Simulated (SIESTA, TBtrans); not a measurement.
# 13 atomic layers of AlP(001), P-terminated, between Fe(100) leads (partly relaxed at zero bias, lead layers held): electron transport, part 3 of 4

Aim: how much does the transmission of 13 atomic layers of AlP(001), P-terminated, between Fe(100) leads (partly relaxed at zero bias, lead layers held) hang on the level of theory, and what does each level cost? The current runs along the third cell vector; the first and last atoms are layers of the leads.

SIESTA 5.4.2 and TBtrans 5.4.2; PBE, numerical atomic orbitals (DZP), PseudoDojo norm-conserving files converted to PSML; other levels are named step by step (the session's first sound run).

So far. Step 3 (Bulk run of the lead): SIESTA lists orbital radii in bohr. The longest on the lead's atoms, 6.58 bohr, is 3.48 Å, so two such orbitals overlap up to 6.96 Å; the nearest atoms of layers two apart are 10.11 Å apart. The projectors of the pseudopotentials let the Hamiltonian reach a little farther than the overlap. Step 4 (The junction at zero bias, case PBE, DZP, periodic): This run is periodic; the leads' self-energies come in only at the next step.

### Step 5. T(E) at 0 V, case PBE, DZP, periodic

This step: PBE, numerical atomic orbitals (DZP), PseudoDojo norm-conserving files converted to PSML; Hamiltonian of the periodic cell between leads' self-energies (TBtrans 5.4.2).

With the Hamiltonian fixed, the transmission follows on an energy grid along the real axis; no further self-consistency is needed.

TBT.fdf

```
TS.Voltage 0 eV
TBT.HS DEV.TSHS
%block TBT.k
  8 0 0 0.0
  0 8 0 0.0
  0 0 1 0.0
%endblock TBT.k
%block TBT.Contour.line
  from -1.02 eV to 1.02 eV
  delta 0.04 eV
  method mid-rule
%endblock TBT.Contour.line
TBT.T.Bulk true
TBT.DOS.Gf true
TBT.T.Eig 3
TBT.Elecs.Eta 0.0001 eV
%include DEV.fdf
```

Launch:

```
$ OMP_NUM_THREADS=1 mpirun -n 4 tbtrans TBT.fdf > periodic.tbt0.out
```

Output:

```text
[set-up: chosen lines alone; mixer, timer, moment and ruler lines and repeats of a warning are left out throughout]
                           *  WELCOME TO TBtrans  *
reinit: Reading from file TBT.fdf
reinit: System Label: DEV
tbt: Number of transport k-points = 34
tbt: Electronic temperature (reference)             =  300.0000 K
tbt: No applied bias
tbt:           >> Electrodes <<
tbt: >> Left
tbt:   Chemical shift                               =    0.000000 eV
tbt:   Electronic temperature                       =  300.000000 K
tbt:   Electrode self-energy imaginary Eta          =  0.1000E-03 eV
tbt: >> Right
tbt:   Chemical shift                               =    0.000000 eV
tbt:   Electronic temperature                       =  300.000000 K
tbt:   Electrode self-energy imaginary Eta          =  0.1000E-03 eV
ts:              >> TBtrans contour <<
 Left principal cell is perfect!
 Right principal cell is perfect!
Region (23): [A]-device
  [ 13 -- 35 ]
  [ 1 -- 12 ]
  [ 13 -- 18 ]
  [ 36 -- 47 ]
  [ 28 -- 35 ]
Region (4): [TRI] device region
tbt: [memory] sum of electrode and sparse: 22.679 MB
tbt: Estimated file size of DEV.TBT_UP.nc: 5.440 MB
[...]
Currents (ensure entire Fermi function window):
Left -> Right, V [V] / I [A]:  0.00000     V /  0.00000     A
Left -> Right, V [V] / P [W]:  0.00000     V /  0.00000     W
[...]
tbt: Estimated file size of DEV.TBT_DN.nc: 5.440 MB
[...]
Currents (ensure entire Fermi function window):
Left -> Right, V [V] / I [A]:  0.00000     V /  0.00000     A
Left -> Right, V [V] / P [W]:  0.00000     V /  0.00000     W
```

Run time: 14 min. Hardware: 4 MPI ranks of Arm Neoverse V2, shared host; peak memory 0.35 GiB.

Numbers from this step:

```yaml
transmission_of_spin_up: 6.38e-4
transmission_of_spin_down: 3.76e-4
open_channels_spin_up: 4.151
open_channels_spin_down: 1.904
conductance: 9.32e-4 G₀
conductance_per_area: 4.51e11 S/m²
```

Each spin. Table of transmission by energy, zero at the Fermi level:

| energy (eV) | up | down |
| --- | --- | --- |
| -1.000 | 0.00200 | 0.00193 |
| -0.920 | 0.00556 | 8.7e-4 |
| -0.800 | 0.00170 | 5.5e-4 |
| -0.720 | 0.00112 | 6.6e-4 |
| -0.600 | 8.3e-4 | 6.9e-4 |
| -0.520 | 6.0e-4 | 6.9e-4 |
| -0.440 | 5.9e-4 | 5.7e-4 |
| -0.320 | 5.8e-4 | 5.8e-4 |
| -0.240 | 6.7e-4 | 0.00149 |
| -0.160 | 7.1e-4 | 0.00102 |
| -0.040 | 5.9e-4 | 0.00128 |
| 0.000 | 6.4e-4 | 3.8e-4 |
| 0.040 | 8.2e-4 | 2.8e-4 |
| 0.160 | 5.3e-4 | 0.00155 |
| 0.240 | 5.8e-4 | 1.7e-4 |
| 0.320 | 0.00151 | 4.1e-4 |
| 0.440 | 0.00127 | 6.8e-4 |
| 0.520 | 0.00508 | 0.0161 |
| 0.560 | 0.0159 | 0.00472 |
| 0.600 | 0.00602 | 0.0105 |
| 0.720 | 0.00244 | 0.00499 |
| 0.800 | 0.00891 | 0.0204 |
| 0.880 | 0.0469 | 0.0397 |
| 0.920 | 0.0274 | 0.0520 |
| 1.000 | 0.0335 | 0.0443 |

At the mean Fermi level; k in fractions of b1, b2. Transmission by k, spin up:

| k1 | k2 | weight | t |
| --- | --- | --- | --- |
| -0.375 | 0 | 0.03125 | 3.48e-4 |
| -0.25 | 0 | 0.03125 | 5.38e-4 |
| -0.125 | 0 | 0.03125 | 2.70e-4 |
| 0 | 0 | 0.01562 | 0.01273 |
| 0.5 | 0 | 0.01562 | 2.93e-4 |
| -0.375 | 0.125 | 0.03125 | 4.91e-5 |
| -0.25 | 0.125 | 0.03125 | 6.23e-5 |
| -0.125 | 0.125 | 0.03125 | 2.84e-4 |
| 0 | 0.125 | 0.03125 | 2.84e-4 |
| 0.125 | 0.125 | 0.03125 | 2.84e-4 |
| 0.25 | 0.125 | 0.03125 | 6.23e-5 |
| 0.375 | 0.125 | 0.03125 | 4.91e-5 |
| 0.5 | 0.125 | 0.03125 | 2.37e-5 |
| -0.375 | 0.25 | 0.03125 | 7.32e-5 |
| -0.25 | 0.25 | 0.03125 | 8.38e-4 |
| -0.125 | 0.25 | 0.03125 | 6.90e-5 |
| 0 | 0.25 | 0.03125 | 5.48e-4 |
| 0.125 | 0.25 | 0.03125 | 6.90e-5 |
| 0.25 | 0.25 | 0.03125 | 8.38e-4 |
| 0.375 | 0.25 | 0.03125 | 7.32e-5 |
| 0.5 | 0.25 | 0.03125 | 2.57e-5 |
| -0.375 | 0.375 | 0.03125 | 0.002002 |
| -0.25 | 0.375 | 0.03125 | 6.76e-5 |
| -0.125 | 0.375 | 0.03125 | 5.67e-5 |
| 0 | 0.375 | 0.03125 | 3.96e-4 |
| 0.125 | 0.375 | 0.03125 | 5.67e-5 |
| 0.25 | 0.375 | 0.03125 | 6.76e-5 |
| 0.375 | 0.375 | 0.03125 | 0.002002 |
| 0.5 | 0.375 | 0.03125 | 7.18e-4 |
| -0.375 | 0.5 | 0.03125 | 8.95e-4 |
| -0.25 | 0.5 | 0.03125 | 2.49e-5 |
| -0.125 | 0.5 | 0.03125 | 2.32e-5 |
| 0 | 0.5 | 0.01562 | 3.20e-4 |
| 0.5 | 0.5 | 0.01562 | 0.005307 |

Mulliken DOS an atom, spin up over height of the atomic layer and energy from the Fermi level.

log10 of the mean of each cell in states/eV. Values, 12 rows by 16 columns:
```
 0.3 -0.7 -1.0 -1.2 -1.3 -1.4 -1.2 -1.4 -1.2 -1.4 -1.3 -1.2 -1.0 -0.8 -0.7 -0.6
 0.2 -0.6 -0.8 -1.2 -1.4 -1.6 -1.4 -1.7 -1.4 -1.7 -1.5 -1.3 -0.9 -0.7 -0.7 -0.5
 0.2 -0.7 -0.9 -1.3 -1.6 -1.8 -1.7 -2.0 -1.7 -1.9 -1.6 -1.3 -0.9 -0.7 -0.7 -0.5
 0.2 -0.8 -1.1 -1.4 -1.8 -2.1 -2.3 -2.5 -2.2 -2.2 -1.8 -1.5 -1.2 -0.8 -0.7 -0.5
 0.1 -0.5 -0.8 -1.2 -1.7 -2.0 -2.3 -2.5 -2.3 -2.1 -1.7 -1.2 -0.9 -0.5 -0.4 -0.1
 0.0 -0.3 -0.8 -1.1 -1.7 -2.1 -2.3 -2.5 -2.4 -2.1 -1.8 -1.2 -0.9 -0.4 -0.3 -0.1
 0.2 -0.3 -0.9 -1.2 -1.8 -2.2 -2.4 -2.6 -2.5 -2.2 -1.8 -1.3 -1.0 -0.4 -0.2  0.1
 0.4 -0.2 -0.9 -1.2 -1.8 -2.2 -2.4 -2.6 -2.5 -2.2 -1.9 -1.3 -1.0 -0.3 -0.1  0.1
 0.7 -0.1 -0.8 -1.2 -1.9 -2.2 -2.5 -2.6 -2.6 -2.3 -1.9 -1.4 -1.0 -0.2  0.0  0.0
 0.5 -0.1 -0.8 -1.3 -1.8 -2.1 -2.5 -2.6 -2.5 -2.2 -1.8 -1.4 -1.0 -0.1  0.1  0.2
 0.4  0.0 -0.8 -1.2 -1.7 -2.0 -2.3 -2.4 -2.4 -2.0 -1.7 -1.3 -0.9  0.0  0.2  0.3
 0.6  0.1 -0.8 -1.1 -1.6 -1.9 -2.2 -2.2 -2.2 -1.9 -1.6 -1.2 -0.8  0.0  0.5  0.7
```
Columns: height of the atomic layer (Å) from 9.23 to 32.4 (not evenly spaced); rows upwards: energy from the Fermi level (eV) from -1 to 1.

At the mean Fermi level; k in fractions of b1, b2. Transmission by k, spin down:

```csv
k1,k2,weight,t
-0.375,0,0.03125,9.55e-4
-0.25,0,0.03125,0.001891
-0.125,0,0.03125,1.31e-4
0,0,0.01562,6.30e-4
0.5,0,0.01562,0.002152
-0.375,0.125,0.03125,7.13e-5
-0.25,0.125,0.03125,5.64e-5
-0.125,0.125,0.03125,9.65e-5
0,0.125,0.03125,9.30e-5
0.125,0.125,0.03125,9.65e-5
0.25,0.125,0.03125,5.64e-5
0.375,0.125,0.03125,7.13e-5
0.5,0.125,0.03125,1.05e-4
-0.375,0.25,0.03125,2.47e-6
-0.25,0.25,0.03125,3.88e-5
-0.125,0.25,0.03125,3.98e-5
0,0.25,0.03125,0.001885
0.125,0.25,0.03125,3.98e-5
0.25,0.25,0.03125,3.88e-5
0.375,0.25,0.03125,2.47e-6
0.5,0.25,0.03125,4.05e-4
-0.375,0.375,0.03125,1.60e-5
-0.25,0.375,0.03125,2.99e-6
-0.125,0.375,0.03125,5.89e-5
0,0.375,0.03125,9.63e-4
0.125,0.375,0.03125,5.89e-5
0.25,0.375,0.03125,2.99e-6
0.375,0.375,0.03125,1.60e-5
0.5,0.375,0.03125,4.49e-4
-0.375,0.5,0.03125,0.001081
-0.25,0.5,0.03125,2.68e-4
-0.125,0.5,0.03125,9.49e-5
0,0.5,0.01562,0.002374
0.5,0.5,0.01562,7.24e-4
```

Mulliken DOS an atom, spin down over height of the atomic layer and energy from the Fermi level.

log10 of the mean of each cell in states/eV. Values, 12 rows by 16 columns:
```
 0.1 -0.2 -0.9 -1.0 -1.2 -1.3 -1.1 -1.3 -1.1 -1.4 -1.2 -1.0 -0.8 -0.2 -0.1  0.0
-0.1 -0.3 -0.9 -1.0 -1.4 -1.7 -1.6 -1.8 -1.6 -1.8 -1.4 -1.1 -0.9 -0.4 -0.3 -0.2
-0.3 -0.2 -0.7 -0.9 -1.4 -1.9 -1.8 -2.0 -1.8 -2.0 -1.6 -1.1 -0.9 -0.4  0.0  0.2
-0.5 -0.4 -1.0 -1.2 -1.8 -2.2 -2.3 -2.5 -2.3 -2.3 -1.9 -1.3 -1.0 -0.4 -0.5 -0.3
-0.4 -0.3 -0.7 -0.9 -1.7 -2.0 -2.3 -2.7 -2.6 -2.3 -1.9 -1.2 -0.9 -0.4 -0.7  0.0
-0.2 -0.3 -0.7 -0.9 -1.7 -2.0 -2.2 -2.3 -2.1 -1.9 -1.5 -0.7 -0.4 -0.1 -0.2 -0.1
 0.6  0.4 -0.3 -0.6 -1.2 -1.4 -1.8 -2.2 -2.1 -1.8 -1.5 -0.9 -0.6  0.0 -0.2 -0.1
 0.7 -0.1 -0.8 -1.1 -1.7 -2.1 -2.4 -2.6 -2.3 -2.1 -1.7 -1.1 -0.9 -0.1 -0.2 -0.1
 0.5 -0.2 -0.8 -1.1 -1.8 -2.1 -2.4 -2.5 -2.4 -2.1 -1.9 -1.3 -1.0 -0.3 -0.2  0.0
 0.2 -0.2 -0.9 -1.2 -1.7 -2.0 -2.3 -2.4 -2.3 -2.0 -1.7 -1.2 -0.9 -0.2  0.3  0.5
 0.3 -0.2 -0.9 -1.1 -1.6 -1.9 -2.2 -2.4 -2.3 -2.0 -1.7 -1.2 -0.9 -0.2  0.1  0.4
 0.2 -0.2 -1.0 -1.3 -1.7 -2.0 -2.3 -2.5 -2.3 -2.0 -1.8 -1.3 -1.0 -0.2  0.2  0.4
```
Columns: height of the atomic layer (Å) from 9.23 to 32.4 (not evenly spaced); rows upwards: energy from the Fermi level (eV) from -1 to 1.

Each spin. Open channels of the lead against energy, zero at the Fermi level:

```
energy (eV)    up  down
     -1.000  5.86  4.54
     -0.920  5.67  4.90
     -0.800  5.20  5.10
     -0.720  4.96  5.23
     -0.600  4.90  5.10
     -0.520  4.71  3.98
     -0.440  4.46  3.67
     -0.320  4.28  3.04
     -0.240  4.59  2.40
     -0.160  4.21  2.09
     -0.040  3.96  1.90
      0.000  4.15  1.90
      0.040  4.03  1.84
      0.160  2.86  1.47
      0.240  2.23  1.34
      0.320  2.24  1.47
      0.440  1.95  1.66
      0.520  2.17  1.81
      0.600  2.17  2.31
      0.720  2.17  2.31
      0.800  2.17  2.56
      0.920  2.17  3.18
      1.000  2.17  3.99
```

Each spin; device region. The density of states by energy, zero at the Fermi level; read off at these points; values in states/eV:

| energy (eV) | up | down |
| --- | --- | --- |
| -1.000 | 29.2 | 13.0 |
| -0.920 | 26.2 | 17.1 |
| -0.880 | 45.2 | 16.3 |
| -0.800 | 18.8 | 15.7 |
| -0.720 | 18.1 | 17.3 |
| -0.640 | 17.3 | 17.6 |
| -0.600 | 17.2 | 18.4 |
| -0.520 | 16.2 | 11.4 |
| -0.440 | 18.2 | 12.8 |
| -0.400 | 21.0 | 14.9 |
| -0.360 | 20.1 | 17.7 |
| -0.320 | 15.1 | 17.3 |
| -0.240 | 11.7 | 24.4 |
| -0.160 | 10.2 | 21.8 |
| -0.120 | 9.99 | 43.6 |
| -0.040 | 8.52 | 12.6 |
| 0.000 | 7.90 | 6.93 |
| 0.040 | 7.64 | 6.12 |
| 0.120 | 8.15 | 12.9 |
| 0.160 | 7.93 | 6.08 |
| 0.240 | 9.05 | 4.32 |
| 0.320 | 7.88 | 3.70 |
| 0.360 | 6.54 | 4.56 |
| 0.440 | 5.12 | 3.91 |
| 0.520 | 5.19 | 8.25 |
| 0.600 | 7.16 | 5.94 |
| 0.640 | 5.49 | 15.5 |
| 0.720 | 5.45 | 6.65 |
| 0.800 | 6.93 | 6.57 |
| 0.840 | 8.94 | 6.63 |
| 0.880 | 6.89 | 12.5 |
| 0.920 | 6.17 | 9.08 |
| 1.000 | 5.99 | 13.8 |

Eigenchannel transmission against energy, zero at the Fermi level:

```csv
energy (eV),channel 1 up,channel 2 up,channel 3 up,channel 1 down,channel 2 down,channel 3 down
-1.000,0.00190,8.9e-5,3.9e-6,0.00191,2.2e-5,9.8e-7
-0.920,0.00537,1.9e-4,3.2e-6,8.2e-4,4.3e-5,3.2e-6
-0.800,0.00158,1.2e-4,2.2e-6,4.6e-4,8.8e-5,6.4e-6
-0.720,0.00105,6.7e-5,2.7e-6,5.6e-4,8.5e-5,6.9e-6
-0.600,7.8e-4,4.5e-5,3.9e-6,6.1e-4,6.9e-5,7.1e-6
-0.520,5.5e-4,4.5e-5,3.1e-6,6.1e-4,6.7e-5,4.2e-6
-0.400,5.0e-4,4.7e-5,4.3e-6,4.8e-4,5.8e-5,5.0e-6
-0.320,5.3e-4,4.8e-5,5.5e-6,5.2e-4,4.6e-5,5.7e-6
-0.200,6.6e-4,4.1e-5,6.1e-6,0.00614,6.1e-5,5.8e-6
-0.120,6.4e-4,2.8e-5,7.3e-6,0.00455,5.6e-5,4.3e-6
0.000,5.9e-4,3.6e-5,9.3e-6,3.4e-4,3.3e-5,1.4e-6
0.120,8.9e-4,4.5e-5,2.1e-6,0.0215,3.9e-5,2.4e-6
0.200,4.3e-4,4.3e-5,1.6e-6,0.00107,1.2e-5,4.5e-7
0.320,0.00145,5.8e-5,7.4e-7,4.0e-4,5.0e-6,3.6e-7
0.400,8.6e-4,6.0e-5,1.7e-7,8.6e-4,4.7e-6,2.8e-7
0.480,0.00204,7.1e-5,3.3e-7,0.00138,8.2e-6,1.7e-6
0.600,0.00591,1.1e-4,8.1e-7,0.0105,2.3e-5,3.7e-6
0.720,0.00225,1.9e-4,1.6e-6,0.00494,3.6e-5,8.6e-6
0.800,0.00863,2.8e-4,2.4e-6,0.0203,5.7e-5,1.6e-5
0.880,0.0465,4.5e-4,3.5e-6,0.0395,1.2e-4,3.3e-5
1.000,0.0328,7.1e-4,6.7e-6,0.0438,4.2e-4,5.2e-5
```

The conductance is 9.3e-4 G0. That is a thermal mean; T at the Fermi level itself gives 5.1e-4 G0, and T(E) is not smooth near it. The layers next to the electrodes carry up to 3.7 times the density of states of their neighbours, as a mean over the energy window, which a clean join to the bulk electrodes would not give, so these densities of states aren't the junction's own. In two junctions of this kind that were run again with their own Hamiltonian in the electrode layers, the excess vanished and the conductance moved by 4 and 5 % (one of them with a smaller broadening too); single k-points can move more. By hand: With G0 = 2e²/h = 77.48 µS, G = 9.3e-4 × 77.48 µS = 0.0722 µS, a resistance of 13.8 MΩ a cell. Per area that is a resistance of 2.22 Ω µm². The largest transmission for spin up lies at normal incidence, 0.013. The largest transmission for spin down lies at k = (0.00, 0.50), 0.0024.

### Step 6. The junction at zero bias, case basis SZP

This step: PBE, numerical atomic orbitals (SZP), PseudoDojo norm-conserving files converted to PSML; periodic run of the junction (SIESTA 5.4.2).

Changed here: basis SZP. A smaller basis is cheaper as a rule and a larger one more complete; the conductance shows what that is worth. The electrode was run again at this level first.

DEV.fdf

```
SystemLabel DEV
NumberOfAtoms 47
NumberOfSpecies 3
%block ChemicalSpeciesLabel
  1 26 Fe
  2 15 P
  3 13 Al
%endblock ChemicalSpeciesLabel
LatticeConstant 1.0 Ang
%block LatticeVectors
  4.002224 0.000000 0.000000
  0.000000 4.002224 0.000000
  0.000000 0.000000 41.660825
%endblock LatticeVectors
AtomicCoordinatesFormat Ang
%block AtomicCoordinatesAndAtomicSpecies
  0.000000 0.000000 0.707500 1
  2.001112 2.001112 0.707500 1
  2.001112 0.000000 2.122500 1
  0.000000 2.001112 2.122500 1
  0.000000 0.000000 3.537500 1
  2.001112 2.001112 3.537500 1
  2.001112 0.000000 4.952500 1
  0.000000 2.001112 4.952500 1
  0.000000 0.000000 6.367500 1
  2.001112 2.001112 6.367500 1
  2.001112 0.000000 7.782500 1
  0.000000 2.001112 7.782500 1
  0.000000 -0.000000 9.228246 1
  2.001112 2.001112 9.236173 1
  2.001112 0.000000 10.686308 1
  -0.000000 2.001112 10.622197 1
  0.000000 0.000000 11.754980 2
  2.001112 0.000000 13.291187 3
  2.001112 2.001112 14.657321 2
  0.000000 2.001112 16.036652 3
  -0.000000 -0.000000 17.405916 2
  2.001112 -0.000000 18.766748 3
  2.001112 2.001112 20.122673 2
  -0.000000 2.001112 21.479320 3
  -0.000000 0.000000 22.839676 2
  2.001112 -0.000000 24.209003 3
  2.001112 2.001112 25.586925 2
  -0.000000 2.001112 26.950588 3
  0.000001 0.000001 28.481957 2
  2.001119 -0.000008 29.601807 1
  0.000007 2.001104 29.539170 1
  -0.000009 0.000000 31.002391 1
  2.001032 2.001108 30.979790 1
  2.001049 0.000063 32.423991 1
  -0.000413 2.001626 32.433206 1
  0.000000 0.000000 33.878325 1
  2.001112 2.001112 33.878325 1
  2.001112 0.000000 35.293325 1
  0.000000 2.001112 35.293325 1
  0.000000 0.000000 36.708325 1
  2.001112 2.001112 36.708325 1
  2.001112 0.000000 38.123325 1
  0.000000 2.001112 38.123325 1
  0.000000 0.000000 39.538325 1
  2.001112 2.001112 39.538325 1
  2.001112 0.000000 40.953325 1
  0.000000 2.001112 40.953325 1
%endblock AtomicCoordinatesAndAtomicSpecies
%block DM.InitSpin
  1 2.50
  2 2.50
  3 2.50
  4 2.50
  5 2.50
  6 2.50
  7 2.50
  8 2.50
  9 2.50
  10 2.50
  11 2.50
  12 2.50
  13 2.50
  14 2.50
  15 2.50
  16 2.50
  30 2.50
  31 2.50
  32 2.50
  33 2.50
  34 2.50
  35 2.50
  36 2.50
  37 2.50
  38 2.50
  39 2.50
  40 2.50
  41 2.50
  42 2.50
  43 2.50
  44 2.50
  45 2.50
  46 2.50
  47 2.50
%endblock DM.InitSpin
XC.Functional GGA
XC.Authors PBE
PAO.BasisSize SZP
PAO.EnergyShift 0.01 Ry
PAO.SplitNorm 0.15
Mesh.Cutoff 300 Ry
ElectronicTemperature 300 K
Spin polarized
MaxSCFIterations 200
SCF.MustConverge true
SCF.DM.Tolerance 0.0001
SCF.H.Tolerance 0.001 eV
SCF.Mixer.Method Pulay
SCF.Mixer.Weight 0.05
SCF.Mixer.History 10
WriteMullikenPop 1
%block kgrid.MonkhorstPack
  6 0 0 0.0
  0 6 0 0.0
  0 0 2 0.0
%endblock kgrid.MonkhorstPack
%block TS.Elecs
  Left
  Right
%endblock TS.Elecs
%block TS.Elec.Left
  HS ELEC.TSHS
  DM-init bulk
  chemical-potential Left
  semi-inf-direction -A3
  electrode-position 1
  bulk true
  Eta 0.0001 eV
  Out-of-core true
  tbt.Out-of-core false
%endblock TS.Elec.Left
%block TS.Elec.Right
  HS ELEC.TSHS
  DM-init bulk
  chemical-potential Right
  semi-inf-direction +A3
  electrode-position end -1
  bulk true
  Eta 0.0001 eV
  Out-of-core true
  tbt.Out-of-core false
%endblock TS.Elec.Right
%block TS.ChemPots
  Left
  Right
%endblock TS.ChemPots
%block TS.ChemPot.Left
  mu V/2
  contour.eq
    begin
      C-Left
      T-Left
    end
%endblock TS.ChemPot.Left
%block TS.Contour.C-Left
  part circle
  from -110.0 eV + V/2 to -10 kT + V/2
  points 40
  method g-legendre
%endblock TS.Contour.C-Left
%block TS.Contour.T-Left
  part tail
  from prev to inf
  points 10
  method g-fermi
%endblock TS.Contour.T-Left
%block TS.ChemPot.Right
  mu -V/2
  contour.eq
    begin
      C-Right
      T-Right
    end
%endblock TS.ChemPot.Right
%block TS.Contour.C-Right
  part circle
  from -110.0 eV - V/2 to -10 kT - V/2
  points 40
  method g-legendre
%endblock TS.Contour.C-Right
%block TS.Contour.T-Right
  part tail
  from prev to inf
  points 10
  method g-fermi
%endblock TS.Contour.T-Right
TS.Elecs.Neglect.Principal true
TS.Contours.Eq.Pole 2.5 eV
%block TS.Contours.nEq
  neq
%endblock TS.Contours.nEq
%block TS.Contour.nEq.neq
  part line
  from -|V|/2 - 5 kT to |V|/2 + 5 kT
  delta 0.02 eV
  method mid-rule
%endblock TS.Contour.nEq.neq
Diag.ParallelOverK true
SaveElectrostaticPotential true
DM.UseSaveDM true
SolutionMethod diagon
TS.HS.Save true
```

Launch:

```
$ OMP_NUM_THREADS=1 mpirun -n 4 siesta DEV.fdf > szp.scf0.out
```

Output:

```text
[...]
initatomlists: Number of atoms, orbitals, and projectors:     47   559   846
siesta: k-grid: Number of k-points = 46
Attempting to read DM from file... Failed...
InitMesh: MESH = 48 x 48 x 450 = 1036800
[...]
iscf     Eharris(eV)        E_KS(eV)     FreeEng(eV)     dDmax    Ef(eV) dHmax(eV)
[...]
scf:  115  -117608.862991  -117608.862989  -117608.941264  0.000128 -4.131845  0.001032
   scf:  116  -117608.862993  -117608.862990  -117608.941265  0.000358 -4.131851  0.000973
   scf:  117  -117608.862991  -117608.862991  -117608.941265  0.000190 -4.131853  0.000911
   scf:  118  -117608.862992  -117608.862991  -117608.941265  0.000088 -4.131851  0.000943
[...]
SCF Convergence by DM+H criterion
max |DM_out - DM_in|         :     0.0000875193
max |H_out - H_in|      (eV) :     0.0009425221
SCF cycle converged after 118 iterations
siesta:         Total = -117608.862991
siesta:         Fermi =      -4.131851
Job completed
```

Wall time 31 min (4 MPI ranks); peak memory 1.6 GiB.

This step gave:

```
free energy  : -117608.9413 eV
Fermi energy : -4.132 eV
orbitals     : 559
```

Mulliken moment by element, in μB:

```
element  atoms   mean  spread (r.m.s.)  least  largest
     Fe     34   2.13             0.21   1.27     2.39
      P      7  -0.04             0.05  -0.12     0.00
     Al      6  -0.02             0.02  -0.05     0.00
```

The atoms farthest from the mean of their element:

```
atom        x, y, z (Å)  Mulliken moment (μB)
Fe31  0.00, 2.00, 29.54                  1.27
Fe15  2.00, 0.00, 10.69                  1.48
Fe13   0.00, 0.00, 9.23                  2.39
Fe32  0.00, 0.00, 31.00                  2.39
Fe34  2.00, 0.00, 32.42                  2.31
Fe35  0.00, 2.00, 32.43                  2.29
Fe12   0.00, 2.00, 7.78                  2.26
Fe14   2.00, 2.00, 9.24                  2.26
```

The largest force on an atom between the electrode layers is 0.74 eV/Å.

(Continued in part 4 of 4.)

[Logs are printed without paths, hosts, clocks, repeated set-up lines and the standing remarks that a program may print on its own settings, such as how far it seeks lower states.]

[Hosts, paths, dates, database ids (printed as entryN), source tags and the programs' standing remarks are cut or masked in the printed files.]

[The hand estimate by Mott's formula is printed only where it lies within 25 % of the full integral.]
